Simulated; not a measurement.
# Cost against accuracy for a junction: linear C chain

How cheap may the settings be?

Main program and level: unnamed code; DFT PBE, plane waves, PAW; relaxation of a chain's period, in the first sound run; inputs show where later runs differ.

## (1) Set-up

The cell holds 1 atom: 1 C. Its edges and angles: a = 7.500 Å, b = 7.500 Å, c = 1.414 Å, α = 90.0°, β = 90.0°, γ = 90.0°. Vacuum lies along a and b. The structure's axis is c.

## (2) Relaxing the period

Band widths follow the bond lengths, so the chain is relaxed first. The atoms and the third cell vector are free; the box across stays fixed as vacuum. Moments are seeded so that a magnetic state can form if it lies lower. A Fermi-Dirac smearing is set since the result may be a metal. The pressure printed is a third of the stress's trace over the whole box, vacuum included; only the stress along the axis is relaxed.

The input, input.yaml:

```yaml
crystal:
  lattice:
    - [7.5, 0.0, 0.0]
    - [0.0, 7.5, 0.0]
    - [0.0, 0.0, 1.4136]
  atoms:
    - { symbol: C, position: [0.5, 0.5, 0.0], spin: 0.3 }
magnetization:
  spin_polarized: true
kpoints:
  mp_grid: { grid: [1, 1, 57] }
scf:
  occupations: { method: fermi_dirac, width: 0.05 }
hamiltonian:
  xc: pbe
relax:
  cell: { fix: [a, b, alpha, beta, gamma] }
  max_steps: 60
```

Started as:

```sh
> dft run input.yaml --threads 4 --pin off --max-ram 8192MiB --backend cpu --events-out ev --progress --plain --runs-dir out
```

Numbers of over 12 decimals in the logs are rounded to 6 here.

What it wrote:

```text
Engine: dft, x86_64-unknown-linux-gnu
Pseudopotentials: kind: paw
Pseudopotential: C, paw, valence charge 4, recommended cutoff 420 eV (normal), C.paw
Functional definition: PBE
  parameter kappa = 0.804
  parameter beta = 0.066725
  exchange = pbe_x(kappa = kappa, mu = beta*pi^2/3)
  correlation = pbe_c(beta = beta)
Crystal: 1 atoms, lattice volume = 79.515 Å³
Basis set: ecut = 420 eV, 1581 PW (Γ), exchange–correlation on 108×108×20 points (8 copies of the dense FFT grid, shifted against one another)
Bands: 7, of which v1, the nominal top of the filled ones, is band 2 counted from 1 (1 counted from 0)
Symmetry: 16 space group operations
Space group: P4/mmm (ITA 123), of the structure as read, at distance tolerance 4.3e-5 Å
Magnetic group: BNS 123.339 (UNI 999), of the structure as read, at distance tolerance 4.3e-5 Å
k-points: 29 of 57
Non-local potential: C, projectors of the file, l = 0: 2, l = 1: 2, l = 2: 1
PAW form: soft (Blöchl's): semilocal exchange-correlation on the pseudo side does not see the compensation charge
PAW one-centre angular grid: C, 110 points (default); XC on 64 Gauss nodes
Initial density: superposition of atomic densities (neutral atoms: chi_scale 0, normalization atom)
Starting moments: Σ|m| = 0.3 μB on 1 of 1 site
Initial wavefunctions: pseudopotential atomic-orbital guess
Functional: x = pbe(κ = 0.804, μ = 0.219515), c = pbe(β = 0.066725)
SCF iter   1: F=—  HF=-249.711465 eV  |F-HF|=—  |Δ(HF+E_count)|=         —  Δρ=2.01e-2 (↑1.34e-2 ↓2.01e-2)  dr2=7.48e-1  dr2_m=2.95e-2  M=0.041 μB ∫|m|=0.043 μB  β_m=0.30  ethr=3.10e-3  ⟨swp⟩=6.2  Hψ=3228  notcnv=0
preconditioner: auto → none  [insulator: Δε(μ)=0.434 eV  Ē_g=16.226 eV  σ=0.050 eV  W_gap=0.55  n_scr=8 (ndim 8)  ℏωp=7.2 eV  f_vac=0.680  D(μ)=0.41/eV (n_scr^D=4)  ε∞_Penn≈1.2]
SCF iter   2: F=—  HF=-249.503551 eV  |F-HF|=—  |Δ(HF+E_count)|=   2.08e-1  Δρ=1.22e-2 (↑8.33e-3 ↓1.22e-2)  dr2=2.18e-1  dr2_m=1.57e-2  M=0.036 μB ∫|m|=0.037 μB  β_m=0.30  ethr=3.10e-3  ⟨swp⟩=2.9  Hψ=1193  notcnv=0  defer=30
SCF iter   3: F=—  HF=-249.434978 eV  |F-HF|=—  |Δ(HF+E_count)|=   6.86e-2  Δρ=4.55e-3 (↑4.55e-3 ↓3.76e-3)  dr2=8.30e-3  dr2_m=7.98e-3  M=0.034 μB ∫|m|=0.035 μB  β_m=0.30  ethr=3.10e-3  ⟨swp⟩=2.1  Hψ=727  notcnv=0  defer=30
SCF iter   4: F=—  HF=-249.438199 eV  |F-HF|=—  |Δ(HF+E_count)|=   3.22e-3  Δρ=2.61e-3 (↑2.15e-3 ↓2.61e-3)  dr2=5.02e-4  dr2_m=4.05e-3  M=0.032 μB ∫|m|=0.033 μB  β_m=0.30  ethr=2.07e-4  ⟨swp⟩=2.7  Hψ=694  notcnv=0  defer=43
SCF iter   5: F=—  HF=-249.439758 eV  |F-HF|=—  |Δ(HF+E_count)|=   1.56e-3  Δρ=1.74e-3 (↑1.74e-3 ↓1.72e-3)  dr2=5.59e-6  dr2_m=2.18e-3  M=0.030 μB ∫|m|=0.030 μB  β_m=0.30  ethr=1.26e-5  ⟨swp⟩=2.6  Hψ=577  notcnv=0  defer=43
SCF iter   6: F=—  HF=-249.440697 eV  |F-HF|=—  |Δ(HF+E_count)|=   9.39e-4  Δρ=1.31e-3 (↑1.29e-3 ↓1.31e-3)  dr2=6.83e-7  dr2_m=1.23e-3  M=0.027 μB ∫|m|=0.027 μB  β_m=0.30  ethr=1.40e-7  ⟨swp⟩=2.2  Hψ=716  notcnv=0  defer=42
SCF iter   7: F=—  HF=-249.441223 eV  |F-HF|=—  |Δ(HF+E_count)|=   5.27e-4  Δρ=9.98e-4 (↑9.98e-4 ↓9.97e-4)  dr2=1.64e-9  dr2_m=7.25e-4  M=0.023 μB ∫|m|=0.023 μB  β_m=0.30  ethr=1.71e-8  ⟨swp⟩=2.2  Hψ=505  notcnv=0  defer=42
Mixer restart at iter 7: flushing history
spin-set hold released at iteration 7 (site moments contracting): the magnetisation degrees of freedom join the quasi-Newton model from the next iteration; the mixer history was flushed
SCF iter   8: F=—  HF=-249.441537 eV  |F-HF|=—  |Δ(HF+E_count)|=   3.14e-4  Δρ=7.80e-4 (↑7.80e-4 ↓7.80e-4)  dr2=9.69e-10  dr2_m=4.44e-4  M=0.020 μB ∫|m|=0.020 μB  β_m=0.60  ethr=4.10e-11  ⟨swp⟩=3.6  Hψ=682  notcnv=0  defer=42
SCF iter   9: F=—  HF=-249.442087 eV  |F-HF|=—  |Δ(HF+E_count)|=   5.49e-4  Δρ=1.73e-4 (↑1.73e-4 ↓1.73e-4)  dr2=1.21e-10  dr2_m=2.18e-5  M=0.006 μB ∫|m|=0.006 μB  β_m=0.82  ethr=2.42e-11  ⟨swp⟩=4.2  Hψ=749  notcnv=0  defer=42
SCF iter  10: F=—  HF=-249.442121 eV  |F-HF|=—  |Δ(HF+E_count)|=   3.42e-5  Δρ=3.46e-5 (↑3.45e-5 ↓3.46e-5)  dr2=1.40e-10  dr2_m=8.69e-7  M=0.001 μB ∫|m|=0.001 μB  β_m=0.91  ethr=3.02e-12  ⟨swp⟩=4.6  Hψ=793  notcnv=0  defer=42
SCF iter  11: F=—  HF=-249.442122 eV  |F-HF|=—  |Δ(HF+E_count)|=   1.48e-6  Δρ=3.11e-6 (↑3.11e-6 ↓2.82e-6)  dr2=1.45e-10  dr2_m=6.40e-9  M=-0.000 μB ∫|m|=0.000 μB  β_m=0.96  ethr=3.02e-12  ⟨swp⟩=4.6  Hψ=972  notcnv=0
SCF iter  12: F=—  HF=-249.442122 eV  |F-HF|=—  |Δ(HF+E_count)|=   8.70e-9  Δρ=4.49e-7 (↑4.49e-7 ↓2.78e-7)  dr2=1.17e-10  dr2_m=8.19e-11  M=0.000 μB ∫|m|=0.000 μB  β_m=0.79  ethr=3.02e-12  ⟨swp⟩=3.0  Hψ=799  notcnv=0
SCF iter  13: F=—  HF=-249.442122 eV  |F-HF|=—  |Δ(HF+E_count)|=  8.37e-11  Δρ=1.60e-7 (↑1.52e-7 ↓1.60e-7)  dr2=1.22e-13  dr2_m=1.78e-11  M=0.000 μB ∫|m|=0.000 μB  β_m=0.80  ethr=2.93e-12  ⟨swp⟩=2.0  Hψ=681  notcnv=0
SCF iter  14: F=-249.442122 eV  HF=-249.442122 eV  |F-HF|=2.84e-13  |Δ(HF+E_count)|=  3.66e-11  Δρ=1.74e-8 (↑1.74e-8 ↓1.70e-8)  dr2=5.29e-15  dr2_m=2.13e-13  M=0.000 μB ∫|m|=0.000 μB  ethr=1.00e-12  ⟨swp⟩=2.0  Hψ=677  notcnv=0
WARN: the starting moments were not kept: the SCF closed with an absolute magnetisation of 6.9e-7 μB, where they sum to 0.3 μB in size (1 site). That is at most 0.1 of that sum. Measured as dr2_m measures the in/out step, that magnetisation stands 2.4e-13 eV from none, at or under the dr2_threshold of 1.0e-7 eV: it is no larger than a step whose dr2_m would equal this threshold. The system may hold no moment; this SC [...]
SCF 1 converged in 14 iterations: F = -249.442122 eV  dr2 = 5.29e-15
  greatest PAW one-centre occupation: 0.628 electrons in one spin orbital (limit 2), on the C atom at site 0 (counted from 0), in its partial waves of l = 0
relax step   1: F+E_penalty+E_count = -249.44212248 eV  Δ(F+E_penalty+E_count) = +0.000e0 eV  max|allowed force component| = 0.000e0 eV/Å  Δτ_max = 0.0000 Å  P = -6.616 GPa  Ω = 79.515 Å³  fix = [a, b, alpha, beta, gamma]  reactions: a +0.018, b +0.018 GPa  (14 SCF iters, dr2 threshold 1.00e-7 eV, accepted)
Crystal: 1 atoms, lattice volume = 75.639 Å³
Basis set: ecut = 420 eV, 1501 PW (Γ), exchange–correlation on 108×108×20 points (8 copies of the dense FFT grid, shifted against one another)
Initial density: handed on by an earlier stage of this run
Starting moments: Σ|m| = 0.3 μB on 1 of 1 site; this step starts from the density that it was given
Initial wavefunctions: those handed on with the density
iter 1 solved again at ethr=1.73e-3 eV; its pass at ethr=3.10e-3 eV (dr2=6.93e-2 eV) is discarded
[...]
SCF iter   6: F=-249.958714 eV  HF=-249.958714 eV  |F-HF|=1.22e-8  |Δ(HF+E_count)|=   4.55e-7  Δρ=4.52e-6 (↑4.47e-6 ↓4.52e-6)  dr2=1.75e-9  dr2_m=1.19e-8  M=0.000 μB ∫|m|=0.000 μB  β_m=0.96  ethr=2.14e-10  ⟨swp⟩=4.2  Hψ=948  notcnv=0
iter 7 did not close the SCF: its close was put off for a magnetic moment that had not settled (scf_convergence_deferred on its scf_iter line)
SCF iter   7: F=-249.958714 eV  HF=-249.958714 eV  |F-HF|=1.90e-11  |Δ(HF+E_count)|=   2.41e-8  Δρ=3.53e-7 (↑3.53e-7 ↓3.04e-7)  dr2=6.96e-11  dr2_m=3.85e-11  M=0.000 μB ∫|m|=0.000 μB  β_m=0.93  ethr=4.38e-11  ⟨swp⟩=1.5  Hψ=1160  notcnv=0
SCF iter   8: F=-249.958714 eV  HF=-249.958714 eV  |F-HF|=5.12e-13  |Δ(HF+E_count)|=  6.07e-11  Δρ=3.50e-8 (↑3.50e-8 ↓2.87e-8)  dr2=3.61e-13  dr2_m=4.92e-13  M=0.000 μB ∫|m|=0.000 μB  ethr=1.74e-12  ⟨swp⟩=1.0  Hψ=1104  notcnv=0
the starting moments were not kept: the SCF closed with an absolute magnetisation of 5.1e-7 μB, where they sum to 0.3 μB in size (1 site). That is at most 0.1 of that sum. Measured as dr2_m measures the in/out step, that magnetisation stands 1.5e-13 eV from none, at or under the dr2_threshold of 1.0e-7 eV: it is no larger than a step whose dr2_m would equal this threshold.
SCF 3 converged in 8 iterations: F = -249.958714 eV  dr2 = 3.61e-13
  greatest PAW one-centre occupation: 0.697 electrons in one spin orbital (limit 2), on the C atom at site 0 (counted from 0), in its partial waves of l = 0
relax step   3: F+E_penalty+E_count = -249.95871386 eV  Δ(F+E_penalty+E_count) = -1.302e-1 eV  max|allowed force component| = 0.000e0 eV/Å  Δτ_max = 0.0000 Å  P = +0.530 GPa  Ω = 71.762 Å³  energy of the carried Pulay correction = +2.330e-3 eV  fix = [a, b, alpha, beta, gamma]  reactions: a +0.033, b +0.033 GPa  (8 SCF iters, dr2 threshold 1.00e-7 eV, accepted)
[...]
relax step   4: F+E_penalty+E_count = -249.96041454 eV  Δ(F+E_penalty+E_count) = -1.701e-3 eV  max|allowed force component| = 0.000e0 eV/Å  Δτ_max = 0.0000 Å  P = +0.009 GPa  Ω = 72.160 Å³  energy of the carried Pulay correction = +2.201e-3 eV  fix = [a, b, alpha, beta, gamma]  reactions: a +0.033, b +0.033 GPa  (7 SCF iters, dr2 threshold 1.00e-7 eV, accepted)
[...]
relax step   5: F+E_penalty+E_count = -249.95914738 eV  Δ(F+E_penalty+E_count) = +1.267e-3 eV  max|allowed force component| = 0.000e0 eV/Å  Δτ_max = 0.0000 Å  P = -0.015 GPa  Ω = 72.160 Å³  fix = [a, b, alpha, beta, gamma]  reactions: a +0.013, b +0.013 GPa  stress off target by 7.21e-2 GPa on what of the cell is left free  SCF on the basis re-selected at this cell (its energy is not comparable with the rows above)  (5 SCF iters)
[...]
relax step   6: F+E_penalty+E_count = -249.95915804 eV  Δ(F+E_penalty+E_count) = -1.065e-5 eV  max|allowed force component| = 0.000e0 eV/Å  Δτ_max = 0.0000 Å  P = +0.008 GPa  Ω = 72.141 Å³  energy of the carried Pulay correction = +6.447e-6 eV  fix = [a, b, alpha, beta, gamma]  reactions: a +0.013, b +0.013 GPa  (6 SCF iters, dr2 threshold 1.30e-8 eV, accepted)
iter 1 solved again at ethr=7.34e-8 eV; its pass at ethr=3.10e-3 eV (dr2=2.94e-6 eV) is discarded
SCF iter   1: F=—  HF=-249.959146 eV  |F-HF|=—  |Δ(HF+E_count)|=         —  Δρ=7.31e-7 (↑7.31e-7 ↓7.30e-7)  dr2=1.34e-10  dr2_m=2.97e-13  M=0.000 μB ∫|m|=0.000 μB  β_m=0.30  ethr=7.34e-8  ⟨swp⟩=3.3  Hψ=4429  notcnv=0
eigensolver tolerance schedule: the retry pair's looser diagonalisation over-reported the residual by 21902.11 of it (diagonalisation noise at 1.08 of the residual, at the tolerance the schedule requests for it); recorded, not acted on — ethr = c·dr2/N_el stays at c = 1.0e-1
preconditioner: auto → none  [insulator: Δε(μ)=0.742 eV  Ē_g=19.161 eV  σ=0.050 eV  W_gap=0.75  n_scr=12 (ndim 8)  ℏωp=8.7 eV  f_vac=0.734  D(μ)=0.53/eV (n_scr^D=4)  ε∞_Penn≈1.2]
SCF iter   2: F=—  HF=-249.959146 eV  |F-HF|=—  |Δ(HF+E_count)|=   4.82e-7  Δρ=4.95e-7 (↑4.95e-7 ↓4.95e-7)  dr2=6.16e-11  dr2_m=9.00e-14  M=0.000 μB ∫|m|=0.000 μB  β_m=0.59  ethr=3.35e-12  ⟨swp⟩=3.1  Hψ=628  notcnv=0
SCF iter   3: F=—  HF=-249.959146 eV  |F-HF|=—  |Δ(HF+E_count)|=  2.40e-10  Δρ=9.02e-8 (↑8.86e-8 ↓9.02e-8)  dr2=1.12e-11  dr2_m=3.52e-14  M=0.000 μB ∫|m|=0.000 μB  β_m=0.49  ethr=1.54e-12  ⟨swp⟩=2.2  Hψ=505  notcnv=0
SCF iter   4: F=-249.959146 eV  HF=-249.959146 eV  |F-HF|=7.39e-13  |Δ(HF+E_count)|=  1.36e-12  Δρ=3.76e-8 (↑3.57e-8 ↓3.76e-8)  dr2=2.54e-12  dr2_m=2.22e-14  M=0.000 μB ∫|m|=0.000 μB  ethr=1.00e-12  ⟨swp⟩=4.8  Hψ=1006  notcnv=0
the starting moments were not kept: the SCF closed with an absolute magnetisation of 2.2e-7 μB, where they sum to 0.3 μB in size (1 site). That is at most 0.1 of that sum. Measured as dr2_m measures the in/out step, that magnetisation stands 2.7e-14 eV from none, at or under the dr2_threshold of 1.0e-11 eV: it is no larger than a step whose dr2_m would equal this threshold.
SCF 7 converged in 4 iterations: F = -249.959146 eV  dr2 = 2.54e-12
relax step   7: F+E_penalty+E_count = -249.95914607 eV  Δ(F+E_penalty+E_count) = +1.196e-5 eV  max|allowed force component| = 0.000e0 eV/Å  Δτ_max = 0.0000 Å  P = +0.008 GPa  Ω = 72.141 Å³  fix = [a, b, alpha, beta, gamma]  reactions: a +0.013, b +0.013 GPa  stress off target by 1.20e-3 GPa on what of the cell is left free  SCF on the basis re-selected at this cell (its energy is not comparable with the rows above)  (4 SCF iters)
basis re-selected at this cell: Δ(F+E_penalty+E_count) = +1.196e-5 eV, ΔP = +0.000 GPa vs the last step (what re-selecting the basis moved, of the pressure what is left beyond the Pulay correction that the steps carried, after the strain that the cell walked since its last selection, with what the two solves' SCF thresholds leave and, on support functions, any second-order correction that the steps lacked; it is no measure of the basis error at this ecutwfc). This SCF's stress stands 1.20e-3 GPa from its target on what of the cell is left free (relax.cell.stress_tol is 5.00e-2 GPa) and its largest allowed force component is 0.00e0 eV/Å (relax.f_tol is 1.00e-2 eV/Å): [rest of the remark cut]
SCF converged after 4 iterations
Magnetization: 0.0000 μB (2.0000 up, 2.0000 down)
Absolute magnetization: 0.0000 μB (∫|ρ↑−ρ↓|, with the PAW one-centre terms)
Spin contamination: 0.0000 ħ² per cell (⟨S²⟩ above its minimum at these occupations)
Per-site moments (μB) at R_I (Å): [(6.36446890673179e-8, 0.529038)]
Free energy (F): -249.959146 eV
Harris-Foulkes:  -249.959146 eV  (|F-HF|=7.39e-13)
Internal energy: -249.955200 eV  (E = F + TS)
E sigma→0 (E₀):  -249.957173 eV
Entropy (-TS):   -0.003946 eV (-3.946 meV/atom)
Fermi energy:    -3.929299 eV
--- Per-component energies (eV) ---
  E_band       = -48.247187
  E_kinetic    = 88.451182
  E_local      = -462.316640  (includes V_loc(G=0)·N_el)
  E_nonlocal   = 27.911890
  E_hartree    = 181.071616
  E_xc         = -46.660843
  E_vxc        = -57.552396  (∫ρ·V_xc dr)
  E_paw        = -99.421736  (= ΣΔE_a)
  E_vpaw       = -6.884434  (= ΣTr[D̂ρ^β])
  E_aug_tail   = 0.000008  (compensation charges beyond the density's cutoff)
  E_ewald      = 61.009323
  E_smearing   = -0.003946  (= −TS)
  E_closure    = -0.000000  (closes the sum)
  Σ components = -249.959146   (vs F -249.959146, Δ=0.00e0)
--- Forces (eV/Å), atoms counted from 1 ---
  atom   1  C     -0.00000000     0.00000000     0.00000000
  max |Σ_I F_I| component: 1.01e-28 eV/Å
--- Stress (GPa, compression-positive) ---
        0.013066       0.000000       0.000000
        0.000000       0.013066       0.000000
        0.000000       0.000000      -0.001202
  P = ⅓ Tr σ = 0.0083 GPa (0.083 kbar)
--- Relaxed structure (5 steps of the walk, 5 accepted, 2 SCFs on fresh bases) ---
  F+E_penalty+E_count = -249.95914607 eV   max|allowed force component| = 0.000e0 eV/Å   (the final SCF, on the basis selected at the relaxed cell)
  cell:  # Å, volume = 72.1415 Å³
    - [7.5, 0.0, 0.0]
    - [0.0, 7.5, 0.0]
    - [0.0, 0.0, 1.282516]
  atoms:
    - { symbol: C, position: [0.500000, 0.500000, 0.0] }
```

The job ended after 5.4 s (4 threads of Intel Xeon Platinum 8488C (Sapphire Rapids), shared host; peak memory 0.37 GiB).

Relaxation path:

| step | energy less that of the first step (eV) | largest force component (eV/Å) | pressure (GPa) | volume (Å³) |
| --- | --- | --- | --- | --- |
| 1 | 0.0000 | 0.0000 | -6.62 | 79.52 |
| 2 | -0.3864 | 0.0000 | -3.76 | 75.64 |
| 3 | -0.5166 | 0.0000 | 0.53 | 71.76 |
| 4 | -0.5183 | 0.0000 | 0.01 | 72.16 |
| 5* | -0.5170 | 0.0000 | -0.02 | 72.16 |
| 6 | -0.5170 | 0.0000 | 0.01 | 72.14 |
| 7* | -0.5170 | 0.0000 | 0.01 | 72.14 |

Relaxation steps marked * repeat the geometry before them on a plane-wave basis chosen anew for their cell, so energy and pressure can jump there.

| cell as run | before | after | change |
| --- | --- | --- | --- |
| c (Å) | 1.414 | 1.283 | -9.3 % |

Final coordinates:

```xyz
1
Lattice="7.5000 0.0000 0.0000 0.0000 7.5000 0.0000 0.0000 0.0000 1.2825" Properties=species:S:1:pos:R:3
C     3.7500    3.7500    0.0000
```

Numbers from this step:

| Item | Value |
| --- | --- |
| energy at zero smearing | -249.9572 eV |
| cell length along the wire | 1.283 Å |

The cell's length comes to 1.283 Å with no moment.

[end of part 1 of 4]

[Logs are printed without paths, hosts, clocks, repeated set-up lines and the standing remarks that a program may print on its own settings, such as how far it seeks lower states.]

[Hosts, paths, dates, database ids (printed as entryN), source tags and the programs' standing remarks are cut or masked in the printed files.]
